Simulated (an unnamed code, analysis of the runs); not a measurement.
# A homologous series of junctions, from chain of 1 furan ring with thiolate ends, between Au (111) faces with adatoms, part 3 of 4

How fast does the conductance fall as the molecule grows?

unnamed code; DFT PBE, plane waves, PAW; relaxation of a junction, electrodes held but for their tips (the session's first sound run).

So far, conductance of the junction (G₀): step 3 (transmission between the leads, 83 atoms, molecule …) 0.858.

## 5. Relaxing the junction, 90 atoms, molecule oligofuran 2, thiolate ends, units 2

This step: DFT PBE, plane waves, PAW; relaxation of a junction, electrodes held but for their tips (unnamed code).

System of this step: chain of 2 furan rings with thiolate ends, between Au (111) faces with adatoms. The cell holds 90 atoms: 74 Au, 2 S, 8 C, 2 O and 4 H. Cell: a = 8.825 Å, b = 8.825 Å, c = 30.900 Å, α = 90.0°, β = 90.0°, γ = 60.0°. Electrodes: Au (111) 3x3 face with an adatom; the apex atoms were set 9.620 Å apart; the free molecule is Sc1ccc(-c2ccc(S)o2)o1. Regions: lower lead, 37 atoms (37 Au); bridge, 16 atoms (2 S, 8 C, 2 O and 4 H); upper lead, 37 atoms (37 Au). The structure is stacked along c, and the current runs across the ab planes.

The bridge and the electrodes' tips relax, while 72 atoms stay at the lead's spacing, so that the ends still repeat as a lead.

input.yaml

```yaml
crystal:
  lattice:
    - [8.8246926292, 0.0, 0.0]
    - [4.4123463146, 7.6424079975, 0.0]
    - [0.0, 0.0, 30.8998134445]
  atoms:
    - { symbol: Au, position: [0.722222222, 0.722222222, 0.0] }
    - { symbol: Au, position: [0.722222222, 0.055555556, 0.0] }
    - { symbol: Au, position: [0.722222222, 0.388888889, 0.0] }
    - { symbol: Au, position: [0.055555556, 0.722222222, 0.0] }
    - { symbol: Au, position: [0.055555556, 0.055555556, 0.0] }
    - { symbol: Au, position: [0.055555556, 0.388888889, 0.0] }
    - { symbol: Au, position: [0.388888889, 0.722222222, 0.0] }
    - { symbol: Au, position: [0.388888889, 0.055555556, 0.0] }
    - { symbol: Au, position: [0.388888889, 0.388888889, 0.0] }
    - { symbol: Au, position: [0.833333333, 0.833333333, 0.077727884] }
    - { symbol: Au, position: [0.833333333, 0.166666667, 0.077727884] }
    - { symbol: Au, position: [0.833333333, 0.5, 0.077727884] }
    - { symbol: Au, position: [0.166666667, 0.833333333, 0.077727884] }
    - { symbol: Au, position: [0.166666667, 0.166666667, 0.077727884] }
    - { symbol: Au, position: [0.166666667, 0.5, 0.077727884] }
    - { symbol: Au, position: [0.5, 0.833333333, 0.077727884] }
    - { symbol: Au, position: [0.5, 0.166666667, 0.077727884] }
    - { symbol: Au, position: [0.5, 0.5, 0.077727884] }
    - { symbol: Au, position: [0.944444444, 0.944444444, 0.155455768] }
    - { symbol: Au, position: [0.944444444, 0.277777778, 0.155455768] }
    - { symbol: Au, position: [0.944444444, 0.611111111, 0.155455768] }
    - { symbol: Au, position: [0.277777778, 0.944444444, 0.155455768] }
    - { symbol: Au, position: [0.277777778, 0.277777778, 0.155455768] }
    - { symbol: Au, position: [0.277777778, 0.611111111, 0.155455768] }
    - { symbol: Au, position: [0.611111111, 0.944444444, 0.155455768] }
    - { symbol: Au, position: [0.611111111, 0.277777778, 0.155455768] }
    - { symbol: Au, position: [0.611111111, 0.611111111, 0.155455768] }
    - { symbol: Au, position: [0.055555556, 0.055555556, 0.233183652] }
    - { symbol: Au, position: [0.055555556, 0.388888889, 0.233183652] }
    - { symbol: Au, position: [0.055555556, 0.722222222, 0.233183652] }
    - { symbol: Au, position: [0.388888889, 0.055555556, 0.233183652] }
    - { symbol: Au, position: [0.388888889, 0.388888889, 0.233183652] }
    - { symbol: Au, position: [0.388888889, 0.722222222, 0.233183652] }
    - { symbol: Au, position: [0.722222222, 0.055555556, 0.233183652] }
    - { symbol: Au, position: [0.722222222, 0.388888889, 0.233183652] }
    - { symbol: Au, position: [0.722222222, 0.722222222, 0.233183652] }
    - { symbol: Au, position: [0.5, 0.5, 0.305470585] }
    - { symbol: S, position: [0.73979819, 0.500002029, 0.336689042] }
    - { symbol: C, position: [0.684846561, 0.500001489, 0.390773195] }
    - { symbol: C, position: [0.540747441, 0.500000972, 0.407999932] }
    - { symbol: C, position: [0.557930891, 0.500000544, 0.453569868] }
    - { symbol: C, position: [0.711820529, 0.500000869, 0.462063288] }
    - { symbol: O, position: [0.788401678, 0.500001521, 0.423500083] }
    - { symbol: C, position: [0.786607145, 0.500000715, 0.503172738] }
    - { symbol: C, position: [0.940582594, 0.500000922, 0.511592833] }
    - { symbol: C, position: [0.958060831, 0.500000444, 0.557132847] }
    - { symbol: C, position: [0.814133299, 0.50000011, 0.574379909] }
    - { symbol: O, position: [0.710110479, 0.500000323, 0.541788653] }
    - { symbol: S, position: [0.760347864, 0.499999337, 0.628479098] }
    - { symbol: H, position: [0.435657118, 0.500000975, 0.390039819] }
    - { symbol: H, position: [0.469130201, 0.500000172, 0.477695929] }
    - { symbol: H, position: [0.02923967, 0.500001239, 0.487413798] }
    - { symbol: H, position: [0.062928899, 0.500000384, 0.5752177] }
    - { symbol: Au, position: [0.5, 0.5, 0.616801531] }
    - { symbol: Au, position: [0.277777778, 0.277777778, 0.689088463] }
    - { symbol: Au, position: [0.277777778, 0.611111111, 0.689088463] }
    - { symbol: Au, position: [0.277777778, 0.944444444, 0.689088463] }
    - { symbol: Au, position: [0.611111111, 0.277777778, 0.689088463] }
    - { symbol: Au, position: [0.611111111, 0.611111111, 0.689088463] }
    - { symbol: Au, position: [0.611111111, 0.944444444, 0.689088463] }
    - { symbol: Au, position: [0.944444444, 0.277777778, 0.689088463] }
    - { symbol: Au, position: [0.944444444, 0.611111111, 0.689088463] }
    - { symbol: Au, position: [0.944444444, 0.944444444, 0.689088463] }
    - { symbol: Au, position: [0.388888889, 0.388888889, 0.766816348] }
    - { symbol: Au, position: [0.388888889, 0.722222222, 0.766816348] }
    - { symbol: Au, position: [0.388888889, 0.055555556, 0.766816348] }
    - { symbol: Au, position: [0.722222222, 0.388888889, 0.766816348] }
    - { symbol: Au, position: [0.722222222, 0.722222222, 0.766816348] }
    - { symbol: Au, position: [0.722222222, 0.055555556, 0.766816348] }
    - { symbol: Au, position: [0.055555556, 0.388888889, 0.766816348] }
    - { symbol: Au, position: [0.055555556, 0.722222222, 0.766816348] }
    - { symbol: Au, position: [0.055555556, 0.055555556, 0.766816348] }
    - { symbol: Au, position: [0.5, 0.5, 0.844544232] }
    - { symbol: Au, position: [0.5, 0.833333333, 0.844544232] }
    - { symbol: Au, position: [0.5, 0.166666667, 0.844544232] }
    - { symbol: Au, position: [0.833333333, 0.5, 0.844544232] }
    - { symbol: Au, position: [0.833333333, 0.833333333, 0.844544232] }
    - { symbol: Au, position: [0.833333333, 0.166666667, 0.844544232] }
    - { symbol: Au, position: [0.166666667, 0.5, 0.844544232] }
    - { symbol: Au, position: [0.166666667, 0.833333333, 0.844544232] }
    - { symbol: Au, position: [0.166666667, 0.166666667, 0.844544232] }
    - { symbol: Au, position: [0.611111111, 0.611111111, 0.922272116] }
    - { symbol: Au, position: [0.611111111, 0.944444444, 0.922272116] }
    - { symbol: Au, position: [0.611111111, 0.277777778, 0.922272116] }
    - { symbol: Au, position: [0.944444444, 0.611111111, 0.922272116] }
    - { symbol: Au, position: [0.944444444, 0.944444444, 0.922272116] }
    - { symbol: Au, position: [0.944444444, 0.277777778, 0.922272116] }
    - { symbol: Au, position: [0.277777778, 0.611111111, 0.922272116] }
    - { symbol: Au, position: [0.277777778, 0.944444444, 0.922272116] }
    - { symbol: Au, position: [0.277777778, 0.277777778, 0.922272116] }
kpoints:
  mp_grid: { grid: [2, 2, 1] }
scf:
  occupations: { method: fermi_dirac, width: 0.1 }
hamiltonian:
  xc: pbe
relax:
  constraints:
    - { sites: [0, 1, 2, 3, 4, 5, 6, 7, 8, 9, 10, 11, 12, 13, 14, 15, 16, 17, 18, 19, 20, 21, 22, 23, 24, 25, 26, 27, 28, 29, 30, 31, 32, 33, 34, 35, 54, 55, 56, 57, 58, 59, 60, 61, 62, 63, 64, 65, 66, 67, 68, 69, 70, 71, 72, 73, 74, 75, 76, 77, 78, 79, 80, 81, 82, 83, 84, 85, 86, 87, 88, 89] }
  f_tol: 0.05
  max_steps: 35
```

Run with:

```console
dft run input.yaml --threads 16 --pin off --max-ram 61440MiB --backend cuda --events-out ev --progress --plain --runs-dir out --max-vram 78GiB
```

Numbers of over 12 decimals in the logs are rounded to 6 here.

Output:

```text
[...]
Crystal: 90 atoms, lattice volume = 2083.942 Å³
Basis set: ecut = 420 eV, 40765 PW (Γ), exchange–correlation on 120×120×432 points (8 copies of the dense FFT grid, shifted against one another)
Bands: 880, of which v1, the nominal top of the filled ones, is band 733 counted from 1 (732 counted from 0)
Symmetry: 1 space group operations
[...]
k-points: 4
[...]
- { symbol: O, position: [0.573611, 0.489676, 0.516450] }
    - { symbol: S, position: [0.771856, 0.316920, 0.582898] }
    - { symbol: H, position: [0.00427329, 0.809500, 0.424814] }
    - { symbol: H, position: [0.204572, 0.711383, 0.498018] }
    - { symbol: H, position: [-0.197794, 0.426110, 0.426777] }
    - { symbol: H, position: [-0.00041491, 0.273184, 0.498849] }
[...]
- { symbol: Au, position: [0.944444, 0.277778, 0.922272116] }
    - { symbol: Au, position: [0.277777778, 0.611111, 0.922272116] }
    - { symbol: Au, position: [0.277778, 0.944444, 0.922272116] }
    - { symbol: Au, position: [0.277777778, 0.277778, 0.922272116] }
```

Wall time 86 s (1 × NVIDIA GB200 with 16 threads of Arm Neoverse V2, shared host); peak memory 1.9 GiB.

Step by step (22 of 35):

| step | energy less that of the first step (eV) | largest force component (eV/Å) |
| --- | --- | --- |
| 1 | 0.0000 | 3.1659 |
| 3 | -1.1358 | 0.9052 |
| 4 | -1.2683 | 0.4970 |
| 6 | -1.4079 | 0.1821 |
| 7 | -1.4729 | 0.1902 |
| 9 | -1.6014 | 0.2125 |
| 11 | -1.7079 | 0.1509 |
| 12 | -1.7362 | 0.1374 |
| 14 | -1.7736 | 0.1609 |
| 16 | -1.8018 | 0.1394 |
| 17 | -1.8162 | 0.1136 |
| 19 | -1.8414 | 0.1401 |
| 20 | -1.8570 | 0.1371 |
| 22 | -1.8959 | 0.1525 |
| 24 | -1.9414 | 0.2296 |
| 25 | -1.9662 | 0.2751 |
| 27 | -2.0155 | 0.2499 |
| 29 | -2.0603 | 0.1543 |
| 30 | -2.0755 | 0.1449 |
| 32 | -2.0905 | 0.1252 |
| 33 | -2.0948 | 0.1164 |
| 35 | -2.0967 | 0.0296 |

The atoms that moved most (Å):

| atom | dx | dy | dz | length |
| --- | --- | --- | --- | --- |
| S38 | -3.695 | 1.453 | 0.037 | 3.970 |
| H50 | -2.441 | 2.365 | 1.075 | 3.565 |
| H53 | -1.560 | -1.733 | -2.360 | 3.318 |
| C39 | -2.940 | 1.387 | 0.034 | 3.251 |
| C40 | -2.425 | 1.836 | 0.592 | 3.099 |
| H52 | -2.330 | -0.565 | -1.874 | 3.042 |
| O43 | -2.722 | 0.764 | -0.519 | 2.875 |
| C46 | -1.541 | -1.144 | -1.874 | 2.683 |

The largest force component on a free atom ends at 0.030 eV/Å, under the limit of 0.05. The apex atoms end 9.79 Å apart, and their nearest bridge atoms lie at 2.37 Å (Au–S) and 2.37 Å (Au–S).

## 6. Transmission between the leads, 90 atoms, molecule oligofuran 2, thiolate ends, units 2

This step: DFT PBE, plane waves, PAW; transmission of a junction between electrodes (unnamed code).

The transmission is computed for this geometry in the same way.

Changes to input.yaml since step 5:

```diff
@@ -42,20 +42,20 @@
     - { symbol: Au, position: [0.722222222, 0.722222222, 0.233183652] }
-    - { symbol: Au, position: [0.5, 0.5, 0.305470585] }
-    - { symbol: S, position: [0.73979819, 0.500002029, 0.336689042] }
-    - { symbol: C, position: [0.684846561, 0.500001489, 0.390773195] }
-    - { symbol: C, position: [0.540747441, 0.500000972, 0.407999932] }
-    - { symbol: C, position: [0.557930891, 0.500000544, 0.453569868] }
-    - { symbol: C, position: [0.711820529, 0.500000869, 0.462063288] }
-    - { symbol: O, position: [0.788401678, 0.500001521, 0.423500083] }
-    - { symbol: C, position: [0.786607145, 0.500000715, 0.503172738] }
-    - { symbol: C, position: [0.940582594, 0.500000922, 0.511592833] }
-    - { symbol: C, position: [0.958060831, 0.500000444, 0.557132847] }
-    - { symbol: C, position: [0.814133299, 0.50000011, 0.574379909] }
-    - { symbol: O, position: [0.710110479, 0.500000323, 0.541788653] }
-    - { symbol: S, position: [0.760347864, 0.499999337, 0.628479098] }
-    - { symbol: H, position: [0.435657118, 0.500000975, 0.390039819] }
-    - { symbol: H, position: [0.469130201, 0.500000172, 0.477695929] }
-    - { symbol: H, position: [0.02923967, 0.500001239, 0.487413798] }
-    - { symbol: H, position: [0.062928899, 0.500000384, 0.5752177] }
-    - { symbol: Au, position: [0.5, 0.5, 0.616801531] }
+    - { symbol: Au, position: [0.4960264114, 0.5068300775, 0.3028574264] }
+    - { symbol: S, position: [0.2260645074, 0.6900847903, 0.3378894487] }
+    - { symbol: C, position: [0.2609553942, 0.6814480056, 0.3918719757] }
+    - { symbol: C, position: [0.1457914796, 0.7402326522, 0.4271577269] }
+    - { symbol: C, position: [0.2483490423, 0.6899487746, 0.4646392295] }
+    - { symbol: C, position: [0.4225393393, 0.6028068309, 0.4510281559] }
+    - { symbol: O, position: [0.429974197, 0.5999155933, 0.406692595] }
+    - { symbol: C, position: [0.5826393122, 0.5129989673, 0.4728695286] }
+    - { symbol: C, position: [0.75722577, 0.428884093, 0.4595927235] }
+    - { symbol: C, position: [0.8582592255, 0.3502795365, 0.4964937249] }
+    - { symbol: C, position: [0.7417813059, 0.386993135, 0.5309693164] }
+    - { symbol: O, position: [0.5736114987, 0.4896759721, 0.5164502039] }
+    - { symbol: S, position: [0.7718559489, 0.3169195377, 0.5828984464] }
+    - { symbol: H, position: [0.0042732904, 0.8094996455, 0.4248136659] }
+    - { symbol: H, position: [0.2045716022, 0.7113825436, 0.4980177402] }
+    - { symbol: H, position: [-0.1977942904, 0.4261095487, 0.4267769385] }
+    - { symbol: H, position: [-0.0004149102, 0.2731843618, 0.4988493477] }
+    - { symbol: Au, position: [0.5047667073, 0.4940761747, 0.6196364898] }
     - { symbol: Au, position: [0.277777778, 0.277777778, 0.689088463] }
@@ -97,3 +97,3 @@
 kpoints:
-  mp_grid: { grid: [2, 2, 1] }
+  mp_grid: { grid: [4, 4, 1] }
 scf:
@@ -102,6 +102,7 @@
   xc: pbe
-relax:
-  constraints:
-    - { sites: [0, 1, 2, 3, 4, 5, 6, 7, 8, 9, 10, 11, 12, 13, 14, 15, 16, 17, 18, 19, 20, 21, 22, 23, 24, 25, 26, 27, 28, 29, 30, 31, 32, 33, 34, 35, 54, 55, 56, 57, 58, 59, 60, 61, 62, 63, 64, 65, 66, 67, 68, 69, 70, 71, 72, 73, 74, 75, 76, 77, 78, 79, 80, 81, 82, 83, 84, 85, 86, 87, 88, 89] }
-  f_tol: 0.05
-  max_steps: 35
+output:
+  transmission: { leads: [[81, 0]], e_range: [-0.7, 0.7], de: 0.035, kmesh: [4, 4] }
+  dos: { projected: true, e_range: [-5, 4] }
+  write_potential: true
+  write_density: true
+  volumetric_format: npy
```

Output:

```text
[...]
Crystal: 90 atoms, lattice volume = 2083.942 Å³
Basis set: ecut = 420 eV, 40765 PW (Γ)
Bands: 880, of which v1, the nominal top of the filled ones, is band 733 counted from 1 (732 counted from 0)
Symmetry: 1 space group operations
[...]
k-points: 10 of 16 (time reversal used)
[...]
transmission: 153 of 480 steps passed
[...]
SCF converged after 11 iterations
[...]
--- Transmission ---
  basis      : 595 plane waves across, 48 finite elements along
  points     : 10, standing for a mesh of 4 x 4
  on the GPU : 10 of these points
[...]
filled         : 3.8 meV over the level at which it is neutral
    channels       : 7.687500e0 a spin
[...]
junction   : crystal 0 to crystal 0, -0.50 to 28.00 Å
    transmission   : 8.543230e-1 a spin
[...]
resistance     : 1.1342e-2 Ω µm² beyond half of each lead's own
```

The job ended after 3.9 min (1 × NVIDIA GB200 with 16 threads; peak memory 19 GiB; 27 min of CPU time).

The conductance is 0.698 G₀; the transmission at the nearest energy alone would give 0.854 G₀, so T(E) varies within the thermal window. The conductance is 0.81 times that of the last run that gave one. The lead's Hamiltonian steps by 25.2 meV, which the program calls too much for a lead. The largest term of the program's error estimate is 47 %, from the steps of its leads' Hamiltonians or their offsets.

## 7. Landauer integrals, 90 atoms

This step: Landauer integrals over the computed T(E), interpolated linearly between its energies (analysis of the runs above).

The thermopower is 22.9 μV/K. The Lorenz ratio is 0.61, where the Wiedemann-Franz law gives 1. These values rest on a semilocal level alignment and on the mesh across the current. Moving the level by up to 0.1 eV either way gives -68 to 93 μV/K.

[end of part 3 of 4]

[Logs are printed without paths, hosts, clocks, repeated set-up lines and the standing remarks that a program may print on its own settings, such as how far it seeks lower states.]

[Hosts, paths, dates, database ids (printed as entryN), source tags and the programs' standing remarks are cut or masked in the printed files.]
